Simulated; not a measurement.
## H_i (bond centre, by S) in Y4S3N2 (C2/m): charge-transition levels and formation energies

Charge states of H_i (bond centre, by S) in Y4S3N2 (C2/m), set against the band edges. Model: a cell of 54 host atoms with 1 H put in.

Method: place-levels on PBEsol runs: charge-transition levels and formation energies with image-charge correction and potential alignment at the atomic sites.

## (1) The structure

The cell holds 55 atoms: 24 Y, 18 S, 12 N and 1 H. Cell: a = 12.778 Å, b = 11.374 Å, c = 9.763 Å, α = 90.0°, β = 128.5°, γ = 90.0°. It derives from Y4S3N2 (space group C2/m). Nearest the centre at fractional (0.381, 0.583, 0.181): H55 at 0.00 Å, S31 at 1.35 Å, Y41 at 1.35 Å, N52 at 2.81 Å, S49 at 3.00 Å, Y23 at 3.00 Å, S28 at 3.11 Å, S47 at 3.18 Å.

As a file:

```xyz
55
Lattice="12.7781 0.0000 -0.0248 0.0000 11.3745 0.0000 -6.0606 0.0000 7.6537" Properties=species:S:1:pos:R:3 pbc="T T T"
Y    -0.6153    1.8957    4.9602
Y     5.7738    0.0000    4.9478
Y     0.9438    0.0000    2.6811
Y     7.3328    1.8957    2.6687
Y     4.6955    0.0000    1.0893
Y    11.0845    1.8957    1.0769
Y    -4.3670    1.8957    6.5520
Y     2.0220    0.0000    6.5396
S     0.0000    0.0000    0.0000
S     6.3891    1.8957   -0.0124
S    -2.5264    0.0000    5.9982
S     3.8626    1.8957    5.9858
S     2.8549    1.8957    1.6431
S     9.2440    0.0000    1.6307
N    -0.3467    1.8957    2.7567
N     6.0423    0.0000    2.7443
N     0.6752    0.0000    4.8846
N     7.0643    1.8957    4.8722
Y    -0.6153    5.6872    4.9602
Y     5.7738    3.7915    4.9478
Y     0.9438    3.7915    2.6811
Y     7.3328    5.6872    2.6687
Y     4.6955    3.7915    1.0893
Y    11.0845    5.6872    1.0769
Y    -4.3670    5.6872    6.5520
Y     2.0220    3.7915    6.5396
S     0.0000    3.7915    0.0000
S     6.3891    5.6872   -0.0124
S    -2.5264    3.7915    5.9982
S     3.8626    5.6872    5.9858
S     2.8549    5.6872    1.6431
S     9.2440    3.7915    1.6307
N    -0.3467    5.6872    2.7567
N     6.0423    3.7915    2.7443
N     0.6752    3.7915    4.8846
N     7.0643    5.6872    4.8722
Y    -0.6153    9.4787    4.9602
Y     5.7738    7.5830    4.9478
Y     0.9438    7.5830    2.6811
Y     7.3328    9.4787    2.6687
Y     4.6955    7.5830    1.0893
Y    11.0845    9.4787    1.0769
Y    -4.3670    9.4787    6.5520
Y     2.0220    7.5830    6.5396
S     0.0000    7.5830    0.0000
S     6.3891    9.4787   -0.0124
S    -2.5264    7.5830    5.9982
S     3.8626    9.4787    5.9858
S     2.8549    9.4787    1.6431
S     9.2440    7.5830    1.6307
N    -0.3467    9.4787    2.7567
N     6.0423    7.5830    2.7443
N     0.6752    7.5830    4.8846
N     7.0643    9.4787    4.8722
H     3.7743    6.6351    1.3734
```

The host's dielectric constants go in as inputs: (6.75, 7.00, 6.49) for the electrons alone, principal values (12.97, 15.04, 17.01) with the ions, from a response run on this crystal (DFPT, PBEsol) at that run's own cell.

The cell's shortest repeat is 9.8 Å.

## (2) What was run first

A transition level is the Fermi level at which two charge states cost the same, so each charge needs its own total energy, at its own relaxed structure.

Each atom starts 0.05 Å or so off its site in a random direction. Forces are taken at one point at (¼, ¼, ¼). The cell holds 1 electron more than the neutral one, with a uniform background that keeps it neutral on the whole.

The sampling was tested on the host first: at the k-points planned (1x1x1 shifted 0.25 0.25 0.25) its energy lies 0.005 eV an atom from the dense-mesh value, under the bound of 0.02 eV set for this test; that bounds the host's error, not the defect's.

One state's input; the others differ in charge, spin, start and seed, and in occupations where the table says so.

qm1.relax/input.yaml reads:

```yaml
crystal:
  lattice:
    - [12.7781342, 0.0, -0.02476512]
    - [0.0, 11.37446654, 0.0]
    - [-6.06062452, 0.0, 7.65368019]
  atoms:
    - { symbol: "Y", position: [0.25962613, 0.16666667, 0.64891759] }
    - { symbol: "Y", position: [0.75962613, 0.0, 0.64891759] }
    - { symbol: "Y", position: [0.24037387, 0.0, 0.35108241] }
    - { symbol: "Y", position: [0.74037387, 0.16666667, 0.35108241] }
    - { symbol: "Y", position: [0.43563346, 0.0, 0.14373379] }
    - { symbol: "Y", position: [0.93563346, 0.16666667, 0.14373379] }
    - { symbol: "Y", position: [0.06436654, 0.16666667, 0.85626621] }
    - { symbol: "Y", position: [0.56436654, 0.0, 0.85626621] }
    - { symbol: S, position: [0.0, 0.0, 0.0] }
    - { symbol: S, position: [0.5, 0.16666667, 0.0] }
    - { symbol: S, position: [0.17425596, 0.0, 0.78426089] }
    - { symbol: S, position: [0.67425596, 0.16666667, 0.78426089] }
    - { symbol: S, position: [0.32574404, 0.16666667, 0.21573911] }
    - { symbol: S, position: [0.82574404, 0.0, 0.21573911] }
    - { symbol: "N", position: [0.14391518, 0.16666667, 0.36064226] }
    - { symbol: "N", position: [0.64391518, 0.0, 0.36064226] }
    - { symbol: "N", position: [0.35608482, 0.0, 0.63935774] }
    - { symbol: "N", position: [0.85608482, 0.16666667, 0.63935774] }
    - { symbol: "Y", position: [0.25962613, 0.5, 0.64891759] }
    - { symbol: "Y", position: [0.75962613, 0.33333333, 0.64891759] }
    - { symbol: "Y", position: [0.24037387, 0.33333333, 0.35108241] }
    - { symbol: "Y", position: [0.74037387, 0.5, 0.35108241] }
    - { symbol: "Y", position: [0.43563346, 0.33333333, 0.14373379] }
    - { symbol: "Y", position: [0.93563346, 0.5, 0.14373379] }
    - { symbol: "Y", position: [0.06436654, 0.5, 0.85626621] }
    - { symbol: "Y", position: [0.56436654, 0.33333333, 0.85626621] }
    - { symbol: S, position: [0.0, 0.33333333, 0.0] }
    - { symbol: S, position: [0.5, 0.5, 0.0] }
    - { symbol: S, position: [0.17425596, 0.33333333, 0.78426089] }
    - { symbol: S, position: [0.67425596, 0.5, 0.78426089] }
    - { symbol: S, position: [0.32574404, 0.5, 0.21573911] }
    - { symbol: S, position: [0.82574404, 0.33333333, 0.21573911] }
    - { symbol: "N", position: [0.14391518, 0.5, 0.36064226] }
    - { symbol: "N", position: [0.64391518, 0.33333333, 0.36064226] }
    - { symbol: "N", position: [0.35608482, 0.33333333, 0.63935774] }
    - { symbol: "N", position: [0.85608482, 0.5, 0.63935774] }
    - { symbol: "Y", position: [0.25962613, 0.83333333, 0.64891759] }
    - { symbol: "Y", position: [0.75962613, 0.66666667, 0.64891759] }
    - { symbol: "Y", position: [0.24037387, 0.66666667, 0.35108241] }
    - { symbol: "Y", position: [0.74037387, 0.83333333, 0.35108241] }
    - { symbol: "Y", position: [0.43563346, 0.66666667, 0.14373379] }
    - { symbol: "Y", position: [0.93563346, 0.83333333, 0.14373379] }
    - { symbol: "Y", position: [0.06436654, 0.83333333, 0.85626621] }
    - { symbol: "Y", position: [0.56436654, 0.66666667, 0.85626621] }
    - { symbol: S, position: [0.0, 0.66666667, 0.0] }
    - { symbol: S, position: [0.5, 0.83333333, 0.0] }
    - { symbol: S, position: [0.17425596, 0.66666667, 0.78426089] }
    - { symbol: S, position: [0.67425596, 0.83333333, 0.78426089] }
    - { symbol: S, position: [0.32574404, 0.83333333, 0.21573911] }
    - { symbol: S, position: [0.82574404, 0.66666667, 0.21573911] }
    - { symbol: "N", position: [0.14391518, 0.83333333, 0.36064226] }
    - { symbol: "N", position: [0.64391518, 0.66666667, 0.36064226] }
    - { symbol: "N", position: [0.35608482, 0.66666667, 0.63935774] }
    - { symbol: "N", position: [0.85608482, 0.83333333, 0.63935774] }
    - { symbol: H, position: [0.381061, 0.583333, 0.18067] }
  host:
    repeats: [1, 3, 1]
    atoms:
      - { symbol: "Y", position: [0.25962613, 0.5, 0.64891759] }
      - { symbol: "Y", position: [0.75962613, 0.0, 0.64891759] }
      # ... 16 more atoms of the perfect host
total_charge: -1
basis:
  ecutwfc: 420
  xc_grid: 2
hamiltonian:
  xc: pbesol
kpoints:
  mp_grid: { grid: [1, 1, 1], shift: [0.25, 0.25, 0.25] }
scf:
  occupations: { method: fixed }
  max_iter: 60
output:
  forces: true
  charged_corrections:
    epsilon: [6.75, 7.0, 6.49]
    static_epsilon: [[14.06, 0.0, 1.03], [0.0, 17.01, 0.0], [1.03, 0.0, 13.95]]
    defect_position: [0.381061, 0.583333, 0.18067]
relax:
  f_tol: 0.02
  max_steps: 80
  random_displacement: { amplitude: 0.05, seed: 4438 }
checkpoint:
  write: "../qm1.relax.run"
  compress: false
  write_wavefunctions: true
  write_every: 100000
```

Run with:

```sh
$ dft run input.yaml --threads 4 --pin off --max-ram 7536MiB --backend cpu --events-out ev --progress --plain --runs-dir out
```

The relaxed structure is kept and the sampling changed to a 2×2×2 shifted mesh.

The run of this state that the levels use, under PBEsol:

qm1.point/input.yaml reads:

```yaml
crystal:
  checkpoint: "../qm1.relax.run"
  host: checkpoint
total_charge: -1
basis:
  ecutwfc: 420
  xc_grid: 2
hamiltonian:
  xc: pbesol
kpoints:
  mp_grid: { grid: [2, 2, 2], shift: [0.5, 0.5, 0.5] }
scf:
  occupations: { method: fermi_dirac, width: 0.01 }
  max_iter: 60
output:
  forces: true
  eigenvalues: true
  charged_corrections:
    epsilon: [6.75, 7.0, 6.49]
    static_epsilon: [[14.06, 0.0, 1.03], [0.0, 17.01, 0.0], [1.03, 0.0, 13.95]]
    defect_position: [0.381061, 0.583333, 0.18067]
  eigenstates: { localisation: true }
  populations: true
  band_densities: [{ bands: [v1, v1] }, { bands: [c1, c1] }]
  write_density: true
  write_potential: true
  volumetric_format: npy
  elf: true
checkpoint:
  read: "../qm1.relax.run"
  write: "../qm1.point.run"
  compress: false
  write_wavefunctions: false
  write_every: 100000
```

Relaxations under PBEsol at one point at (¼, ¼, ¼); times on 4 threads of Arm Neoverse V1, shared host:

| charge | moment (μB) | occupations | outcome | steps | largest displacement against the far atoms (Å) | time |
| --- | --- | --- | --- | --- | --- | --- |
| −1 | 0 | fixed | converged | 16 | 1.80 | 3.7 min |
| 0 | 1 | fixed | converged | 21 | 2.35 | 9.4 min |
| +1 | 0 | fixed | converged | 17 | 2.30 | 3.7 min |

Single points under PBEsol at a 2×2×2 shifted mesh; times on 4 threads of Arm Neoverse V1, shared host:

| charge | moment (μB) | occupations | outcome | time |
| --- | --- | --- | --- | --- |
| −1 | 0 | fermi-dirac | converged | 1.9 min |
| 0 | 1 | fermi-dirac | converged | 3.8 min |
| +1 | 0 | fermi-dirac | converged | 1.9 min |

Distances (Å) from H55 to the nearest atoms after relaxation with PBEsol:

| charge | moment (μB) | 1. | 2. | 3. | 4. | 5. | 6. |
| --- | --- | --- | --- | --- | --- | --- | --- |
| −1 | 0 | Y 2.03 | Y 2.03 | Y 2.14 | N 2.35 | N 2.36 | S 2.48 |
| 0 | 1 | S 1.40 | S 2.33 | Y 3.26 | Y 3.27 | N 3.36 | N 3.36 |
| +1 | 0 | S 1.40 | S 2.37 | Y 3.28 | Y 3.29 | N 3.32 | N 3.32 |

(Part 1 of 2 ends here.)

[Logs are printed without paths, hosts, clocks, repeated set-up lines and the standing remarks that a program may print on its own settings, such as how far it seeks lower states.]

[Hosts, paths, dates, database ids (printed as entryN), source tags and the programs' standing remarks are cut or masked in the printed files.]

[Where a table of states has a column of steps, it counts the stored structures, which are thinned; the runs took as many ionic steps or more.]

[A defect's name tells the site on which it was built; relaxed atoms can leave that site.]

[For some hosts the program warned that the k-mesh of the response run may be too coarse for force constants and the static dielectric constant; such warnings are not shown here.]
